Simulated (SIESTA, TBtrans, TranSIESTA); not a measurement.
# Green-function transport: 11 atomic layers of GaP(001), P-terminated, between Pt(100) leads (relaxed at zero bias, lead layers held)

Aim: how much does the transmission of 11 atomic layers of GaP(001), P-terminated, between Pt(100) leads (relaxed at zero bias, lead layers held) hang on the level of theory, and what does each level cost? The current runs along the third cell vector; the first and last atoms are layers of the leads.

Main program and level: SIESTA 5.4.2, TranSIESTA 5.4.2 and TBtrans 5.4.2; PBE, numerical atomic orbitals (DZP), PseudoDojo norm-conserving files converted to PSML; other levels are named step by step, in the first sound run; inputs show where later runs differ.

### Step 1. The starting structure

The cell holds 37 atoms: 26 Pt, 6 P and 5 Ga. Its edges and angles: a = 3.970 Å, b = 3.970 Å, c = 40.432 Å, α = 90.0°, β = 90.0°, γ = 90.0°. Regions: left electrode layer, 8 atoms (8 Pt); scattering region, 21 atoms (10 Pt, 6 P and 5 Ga); right electrode layer, 8 atoms (8 Pt). The structure's axis is c.

### Step 2. Relaxing the channel

Contact distances set the coupling to the leads, so they are relaxed before any transport step; the lead layers are held so that they stay copies of the electrode cell.

RELAX.fdf

```
SystemLabel RELAX
NumberOfAtoms 37
NumberOfSpecies 3
%block ChemicalSpeciesLabel
  1 78 Pt
  2 15 P
  3 31 Ga
%endblock ChemicalSpeciesLabel
LatticeConstant 1.0 Ang
%block LatticeVectors
  3.970000 0.000000 0.000000
  0.000000 3.970000 0.000000
  0.000000 0.000000 40.432414
%endblock LatticeVectors
AtomicCoordinatesFormat Ang
%block AtomicCoordinatesAndAtomicSpecies
  0.000000 0.000000 0.992500 1
  1.985000 1.985000 0.992500 1
  1.985000 0.000000 2.977500 1
  0.000000 1.985000 2.977500 1
  0.000000 0.000000 4.962500 1
  1.985000 1.985000 4.962500 1
  1.985000 0.000000 6.947500 1
  0.000000 1.985000 6.947500 1
  0.000000 0.000000 8.932500 1
  1.985000 1.985000 8.932500 1
  1.985000 0.000000 10.917500 1
  0.000000 1.985000 10.917500 1
  0.000000 0.000000 12.453688 2
  1.985000 0.000000 13.807692 3
  1.985000 1.985000 15.161696 2
  0.000000 1.985000 16.515700 3
  0.000000 0.000000 17.869703 2
  1.985000 0.000000 19.223707 3
  1.985000 1.985000 20.577711 2
  0.000000 1.985000 21.931715 3
  0.000000 0.000000 23.285718 2
  1.985000 0.000000 24.639722 3
  1.985000 1.985000 25.993726 2
  1.985000 0.000000 27.529914 1
  0.000000 1.985000 27.529914 1
  0.000000 0.000000 29.514914 1
  1.985000 1.985000 29.514914 1
  1.985000 0.000000 31.499914 1
  0.000000 1.985000 31.499914 1
  0.000000 0.000000 33.484914 1
  1.985000 1.985000 33.484914 1
  1.985000 0.000000 35.469914 1
  0.000000 1.985000 35.469914 1
  0.000000 0.000000 37.454914 1
  1.985000 1.985000 37.454914 1
  1.985000 0.000000 39.439914 1
  0.000000 1.985000 39.439914 1
%endblock AtomicCoordinatesAndAtomicSpecies
XC.Functional GGA
XC.Authors PBE
PAO.BasisSize DZP
PAO.EnergyShift 0.01 Ry
PAO.SplitNorm 0.15
Mesh.Cutoff 250 Ry
ElectronicTemperature 800 K
Spin non-polarized
MaxSCFIterations 70
SCF.MustConverge true
SCF.DM.Tolerance 0.001
SCF.H.Tolerance 0.01 eV
SCF.Mixer.Method Pulay
SCF.Mixer.Weight 0.05
SCF.Mixer.History 10
WriteMullikenPop 1
%block kgrid.MonkhorstPack
  5 0 0 0.0
  0 5 0 0.0
  0 0 1 0.0
%endblock kgrid.MonkhorstPack
MD.TypeOfRun Broyden
MD.Steps 16
MD.MaxForceTol 0.08 eV/Ang
MD.MaxDispl 0.15 Ang
Geometry.Must.Converge false
WriteForces true
WriteMDXmol true
%block Geometry.Constraints
  atom [1 -- 8]
  atom [30 -- 37]
%endblock Geometry.Constraints
```

Started as:

```
OMP_NUM_THREADS=1 mpirun -n 8 siesta RELAX.fdf > relax.out
```

What it wrote:

```text
[set-up: chosen lines alone; mixer, timer, moment and ruler lines and repeats of a warning are left out throughout]
                           *  WELCOME TO SIESTA  *
reinit: Reading from file RELAX.fdf
reinit: System Label: RELAX
Semicore shell(s) with  8 electrons included in the valence for Pt
Semicore shell(s) with 10 electrons included in the valence for Ga
%block PAO.Basis                 # Define Basis set
# WARNING: This information might be incomplete!
Pt                    5                    # Species label, number of l-shells
 n=5   0   1                         # n, l, Nzeta
   2.496
   1.000
 n=6   0   2                         # n, l, Nzeta
   6.393      4.658
   1.000      1.000
 n=5   1   1                         # n, l, Nzeta
   2.949
   1.000
 n=6   1   1                         # n, l, Nzeta
   6.393
   1.000
 n=5   2   2                         # n, l, Nzeta
   4.859      3.270
   1.000      1.000
P                     2                    # Species label, number of l-shells
 n=3   0   2                         # n, l, Nzeta
   4.859      3.414
   1.000      1.000
 n=3   1   2 P   1                   # n, l, Nzeta, Polarization, NzetaPol
   6.081      4.321
   1.000      1.000
Ga                    4                    # Species label, number of l-shells
 n=4   0   2                         # n, l, Nzeta
   5.761      4.135
   1.000      1.000
 n=4   1   2                         # n, l, Nzeta
   7.969      5.866
   1.000      1.000
 n=3   2   1                         # n, l, Nzeta
   3.094
   1.000
 n=4   2   1                         # n, l, Nzeta
   7.969
   1.000
%endblock PAO.Basis
siesta: System type = bulk
initatomlists: Number of atoms, orbitals, and projectors:     37   662  1030
redata: Spin configuration                          = none
redata: Mesh Cutoff                                 =   250.0000 Ry
redata: Max. number of SCF Iter                     =       70
Total number of electrons:   563.000000
siesta: k-grid: Number of k-points = 13
  [ 1 -- 8 ]
  [ 30 -- 37 ]
                        Begin Broyden opt. move =      0
Attempting to read DM from file... Failed...
InitMesh: MESH = 40 x 40 x 400 = 640000
InitMesh: Mesh cutoff (required, used) =   250.000   270.497 Ry
[...]
iscf     Eharris(eV)        E_KS(eV)     FreeEng(eV)     dDmax    Ef(eV) dHmax(eV)
   scf:    1   -85713.086851   -97842.316518   -97842.926406  0.999118  0.040965547.079524
   scf:    2   928942.135825   213195.295161   213194.908076 48.586255  0.874533**********
   scf:    3  -100770.722771  -102819.240929  -102819.641943 48.711087 -1.564726147.024425
   scf:    4   -99815.976515  -102902.843933  -102903.361655  0.698925 -1.492457233.709021
   scf:    5  -102306.556827  -103632.884069  -103633.532560  0.434335 -1.531050102.123066
   scf:    6  -103517.521765  -103808.974232  -103809.716864  0.260732 -1.666867 55.146120
   scf:    7  -103782.336858  -103808.803027  -103809.547928  0.045009 -1.673085 54.467635
   scf:    8  -101731.315468  -103256.275230  -103256.810157  0.445617 -1.739970198.897444
   scf:    9  -104035.856491  -103730.775682  -103731.518794  0.156387 -1.859769 95.486424
   scf:   10  -103925.629661  -103872.432152  -103873.203831  0.120166 -1.941435 22.824353
   scf:   11  -103803.064381  -103852.337250  -103853.088315  0.170561 -2.017758 45.121135
   scf:   12  -102992.003584  -103521.874803  -103522.464894  0.230320 -2.281046153.231567
[... 79 or more further cycles, with the geometry moves between them ...]
   scf:    3  -114084.734278  -103790.853115  -103791.561900 13.859348 -2.623341 77.628237
   scf:    4  -103899.392384  -103896.054030  -103896.797800  0.126427 -2.618458  9.950223
   scf:    5  -103893.805245  -103896.908027  -103897.650702  0.013548 -2.619809  6.930860
   scf:    6  -103897.858510  -103897.736882  -103898.478457  0.012350 -2.619760  1.900132
   scf:    7  -103897.723762  -103897.735813  -103898.477357  0.001684 -2.619095  1.934897
   scf:    8  -103897.803064  -103897.774854  -103898.516730  0.001378 -2.615519  1.198263
   scf:    9  -103897.785651  -103897.780416  -103898.522280  0.000315 -2.614899  1.186392
   scf:   10  -103897.822274  -103897.803954  -103898.545820  0.000891 -2.612007  0.755245
   scf:   11  -103897.815037  -103897.809832  -103898.551732  0.000395 -2.610628  0.594956
   scf:   12  -103897.822573  -103897.819727  -103898.561662  0.001060 -2.606600  0.095568
   scf:   13  -103897.819994  -103897.820008  -103898.561940  0.000197 -2.605790  0.010873
   scf:   14  -103897.820016  -103897.820012  -103898.561945  0.000043 -2.605762  0.006847
SCF Convergence by DM+H criterion
max |DM_out - DM_in|         :     0.0000426921
max |H_out - H_in|      (eV) :     0.0068469423
SCF cycle converged after 14 iterations
[...]
siesta: E_KS(eV) =          -103897.8200
[...]
Max    0.066173    constrained
[...]
outcoor: Relaxed atomic coordinates (Ang):
[...]
siesta: Final energy (eV):
siesta:  Band Struct. =  -16742.449770
siesta:       Kinetic =   35294.519941
siesta:       Hartree =  241938.520294
siesta:         Edftu =       0.000000
siesta:       Eso     =       0.000000
siesta:    Ext. field =       0.000000
siesta:         Exch. =  -18784.350859
siesta:         Corr. =   -1206.121252
siesta:     Bulk bias =       0.000000
siesta:   Exch.-corr. =  -19990.472111
siesta:  Ion-electron = -521665.076847
siesta:       Ion-ion =  160524.688710
siesta:       Ekinion =       0.000000
siesta: D3 dispersion =       0.000000
siesta:         Total = -103897.820012
siesta:         Fermi =      -2.605762
[...]
WARNING: BASIS_ENTHALPY and BASIS_HARRIS_ENTHALPY files are deprecated. They will be removed in future releases.
[...]
Job completed
Job completed
```

Wall time 7 min (8 MPI ranks of Arm Neoverse V2, shared host); peak memory 1.9 GiB.

The steps of the relaxation:

| step | energy less that of the first step (eV) |
| --- | --- |
| 1 | 0.0000 |
| 2 | -0.2229 |
| 3 | -0.4378 |
| 4 | -0.4469 |

The atoms that moved most (Å):

| atom | dx | dy | dz | length |
| --- | --- | --- | --- | --- |
| Pt25 | 0.000 | 0.000 | -0.125 | 0.125 |
| Pt12 | 0.000 | 0.000 | 0.122 | 0.122 |
| P13 | 0.000 | 0.000 | -0.102 | 0.102 |
| P23 | 0.000 | 0.000 | 0.102 | 0.102 |
| Pt26 | 0.000 | 0.000 | 0.042 | 0.042 |
| Pt10 | 0.000 | 0.000 | -0.038 | 0.038 |
| Pt9 | 0.000 | 0.000 | 0.029 | 0.029 |
| Pt29 | 0.000 | 0.000 | 0.026 | 0.026 |

Final coordinates:

```xyz
37
Lattice="3.9700 0.0000 0.0000 0.0000 3.9700 0.0000 0.0000 0.0000 40.4324" Properties=species:S:1:pos:R:3 pbc="T T T"
Pt    0.0000    0.0000    0.9925
Pt    1.9850    1.9850    0.9925
Pt    1.9850    0.0000    2.9775
Pt    0.0000    1.9850    2.9775
Pt    0.0000    0.0000    4.9625
Pt    1.9850    1.9850    4.9625
Pt    1.9850    0.0000    6.9475
Pt    0.0000    1.9850    6.9475
Pt    0.0000    0.0000    8.9612
Pt    1.9850    1.9850    8.8950
Pt    1.9850    0.0000   10.9402
Pt    0.0000    1.9850   11.0397
P     0.0000    0.0000   12.3513
Ga    1.9850    0.0000   13.8160
P     1.9850    1.9850   15.1533
Ga    0.0000    1.9850   16.5124
P     0.0000    0.0000   17.8688
Ga    1.9850    0.0000   19.2239
P     1.9850    1.9850   20.5788
Ga    0.0000    1.9850   21.9351
P     0.0000    0.0000   23.2940
Ga    1.9850    0.0000   24.6312
P     1.9850    1.9850   26.0958
Pt    1.9850    0.0000   27.5055
Pt    0.0000    1.9850   27.4053
Pt    0.0000    0.0000   29.5571
Pt    1.9850    1.9850   29.4927
Pt    1.9850    0.0000   31.5004
Pt    0.0000    1.9850   31.5258
Pt    0.0000    0.0000   33.4849
Pt    1.9850    1.9850   33.4849
Pt    1.9850    0.0000   35.4699
Pt    0.0000    1.9850   35.4699
Pt    0.0000    0.0000   37.4549
Pt    1.9850    1.9850   37.4549
Pt    1.9850    0.0000   39.4399
Pt    0.0000    1.9850   39.4399
```

Numbers from this step:

```yaml
free_energy: -103898.5619 eV
fermi_energy: -2.606 eV
orbitals: 662
largest_force_component_on_a_free_atom: 0.06617 eV/Å
geometry_steps: 5
```

The path lists 4 of the run's 5 geometries; the energy of the last one is missing from the table. From the first geometry to the last the energy changes by -0.450 eV.

### Step 3. One principal layer of the lead

This step: PBE, numerical atomic orbitals (DZP), PseudoDojo norm-conserving files converted to PSML; periodic bulk run (SIESTA 5.4.2).

System of this step: principal layer of the lead. The structure is cubic, space group Fm-3m (No. 225). The conventional cell has a = 3.970 Å, b = 3.970 Å, c = 3.970 Å, α = 90.00°, β = 90.00°, γ = 90.00°. Pt has 12 Pt at 2.81 Å nearest.

The half-infinite leads enter through self-energies, which come from the Hamiltonian of one bulk principal layer. This run also gives the lead's Fermi level, to which the junction is matched.

ELEC.fdf

```
SystemLabel ELEC
NumberOfAtoms 8
NumberOfSpecies 3
%block ChemicalSpeciesLabel
  1 78 Pt
  2 15 P
  3 31 Ga
%endblock ChemicalSpeciesLabel
LatticeConstant 1.0 Ang
%block LatticeVectors
  3.970000 0.000000 0.000000
  0.000000 3.970000 0.000000
  0.000000 0.000000 7.940000
%endblock LatticeVectors
AtomicCoordinatesFormat Ang
%block AtomicCoordinatesAndAtomicSpecies
  0.000000 0.000000 0.992500 1
  1.985000 1.985000 0.992500 1
  1.985000 0.000000 2.977500 1
  0.000000 1.985000 2.977500 1
  0.000000 0.000000 4.962500 1
  1.985000 1.985000 4.962500 1
  1.985000 0.000000 6.947500 1
  0.000000 1.985000 6.947500 1
%endblock AtomicCoordinatesAndAtomicSpecies
XC.Functional GGA
XC.Authors PBE
PAO.BasisSize DZP
PAO.EnergyShift 0.01 Ry
PAO.SplitNorm 0.15
Mesh.Cutoff 300 Ry
ElectronicTemperature 300 K
Spin non-polarized
MaxSCFIterations 200
SCF.MustConverge true
SCF.DM.Tolerance 0.0001
SCF.H.Tolerance 0.001 eV
SCF.Mixer.Method Pulay
SCF.Mixer.Weight 0.05
SCF.Mixer.History 10
WriteMullikenPop 1
%block kgrid.MonkhorstPack
  8 0 0 0.0
  0 8 0 0.0
  0 0 12 0.0
%endblock kgrid.MonkhorstPack
Diag.ParallelOverK true
TS.HS.Save true
TS.DE.Save true
```

Started as:

```
OMP_NUM_THREADS=1 mpirun -n 8 siesta ELEC.fdf > dzp.lead.out
```

What it wrote:

```text
[set-up: chosen lines alone; mixer, timer, moment and ruler lines and repeats of a warning are left out throughout]
                           *  WELCOME TO SIESTA  *
reinit: Reading from file ELEC.fdf
reinit: System Label: ELEC
Semicore shell(s) with  8 electrons included in the valence for Pt
Semicore shell(s) with 10 electrons included in the valence for Ga
%block PAO.Basis                 # Define Basis set
# WARNING: This information might be incomplete!
Pt                    5                    # Species label, number of l-shells
 n=5   0   1                         # n, l, Nzeta
   2.496
   1.000
 n=6   0   2                         # n, l, Nzeta
   6.393      4.658
   1.000      1.000
 n=5   1   1                         # n, l, Nzeta
   2.949
   1.000
 n=6   1   1                         # n, l, Nzeta
   6.393
   1.000
 n=5   2   2                         # n, l, Nzeta
   4.859      3.270
   1.000      1.000
P                     2                    # Species label, number of l-shells
 n=3   0   2                         # n, l, Nzeta
   4.859      3.414
   1.000      1.000
 n=3   1   2 P   1                   # n, l, Nzeta, Polarization, NzetaPol
   6.081      4.321
   1.000      1.000
Ga                    4                    # Species label, number of l-shells
 n=4   0   2                         # n, l, Nzeta
   5.761      4.135
   1.000      1.000
 n=4   1   2                         # n, l, Nzeta
   7.969      5.866
   1.000      1.000
 n=3   2   1                         # n, l, Nzeta
   3.094
   1.000
 n=4   2   1                         # n, l, Nzeta
   7.969
   1.000
%endblock PAO.Basis
siesta: System type = bulk
initatomlists: Number of atoms, orbitals, and projectors:      8   152   256
redata: Spin configuration                          = none
redata: Mesh Cutoff                                 =   300.0000 Ry
redata: Max. number of SCF Iter                     =      200
Total number of electrons:   144.000000
siesta: k-grid: Number of k-points = 424
Attempting to read DM from file... Failed...
InitMesh: MESH = 48 x 48 x 90 = 207360
InitMesh: Mesh cutoff (required, used) =   300.000   355.096 Ry
[...]
iscf     Eharris(eV)        E_KS(eV)     FreeEng(eV)     dDmax    Ef(eV) dHmax(eV)
   scf:    1   -28371.127373   -28402.120645   -28402.149347  1.024533  0.466691  9.488851
   scf:    2   -28409.007988   -28405.614736   -28405.644278  0.077536  0.211273  8.510720
   scf:    3   -28426.274392   -28419.865586   -28419.902505  0.588561 -2.044163  0.101860
   scf:    4   -28419.871325   -28419.872344   -28419.909075  0.014690 -1.982768  0.155258
   scf:    5   -28419.874592   -28419.873744   -28419.911260  0.011533 -2.054573  0.011317
   scf:    6   -28419.873745   -28419.873745   -28419.911264  0.000118 -2.055221  0.009503
   scf:    7   -28419.873738   -28419.873744   -28419.911273  0.000676 -2.060501  0.000355
mix: Pulay -- inversion failed, > SVD [rank/size] 3 / 6
   scf:    8   -28419.873744   -28419.873744   -28419.911273  0.000019 -2.060435  0.000077
SCF Convergence by DM+H criterion
max |DM_out - DM_in|         :     0.0000192685
max |H_out - H_in|      (eV) :     0.0000774598
SCF cycle converged after 8 iterations
[...]
siesta: E_KS(eV) =           -28419.8737
[...]
Max    0.005025    constrained
[...]
siesta: Final energy (eV):
siesta:  Band Struct. =   -4672.665857
siesta:       Kinetic =    8100.713363
siesta:       Hartree =    4254.473955
siesta:         Edftu =       0.000000
siesta:       Eso     =       0.000000
siesta:    Ext. field =       0.000000
siesta:         Exch. =   -4855.865259
siesta:         Corr. =    -313.940213
siesta:     Bulk bias =       0.000000
siesta:   Exch.-corr. =   -5169.805471
siesta:  Ion-electron =  -17576.542011
siesta:       Ion-ion =  -18028.713579
siesta:       Ekinion =       0.000000
siesta: D3 dispersion =       0.000000
siesta:         Total =  -28419.873744
siesta:         Fermi =      -2.060435
[...]
WARNING: BASIS_ENTHALPY and BASIS_HARRIS_ENTHALPY files are deprecated. They will be removed in future releases.
[...]
Mulliken Atomic Populations:
Atom #   charge [q] valence [e]  Species
     1     0.000000   18.000000  Pt
     2    -0.000000   18.000000  Pt
     3     0.000000   18.000000  Pt
     4    -0.000000   18.000000  Pt
     5     0.000000   18.000000  Pt
     6    -0.000000   18.000000  Pt
     7     0.000000   18.000000  Pt
     8    -0.000000   18.000000  Pt
--------------------
 Total     0.000000
[...]
Job completed
Job completed
```

Wall time 12 s (8 MPI ranks); peak memory 1.6 GiB.

This step gave:

* free energy: -28419.9113 eV
* Fermi energy: -2.060 eV
* orbitals: 152
* largest coupling past the next principal layer: 0 eV

SIESTA lists orbital radii in bohr. The longest on the lead's atoms, 6.39 bohr, is 3.38 Å, so two such orbitals overlap up to 6.77 Å; the nearest atoms of layers two apart are 10.12 Å apart. The projectors of the pseudopotentials let the Hamiltonian reach a little farther than the overlap.

The open system couples each principal layer to its neighbours alone. The stored Hamiltonian has no element past the next layer.

(Continued in part 2 of 4.)

[Logs are printed without paths, hosts, clocks, repeated set-up lines and the standing remarks that a program may print on its own settings, such as how far it seeks lower states.]

[Hosts, paths, dates, database ids (printed as entryN), source tags and the programs' standing remarks are cut or masked in the printed files.]

[The hand estimate by Mott's formula is printed only where it lies within 25 % of the full integral.]
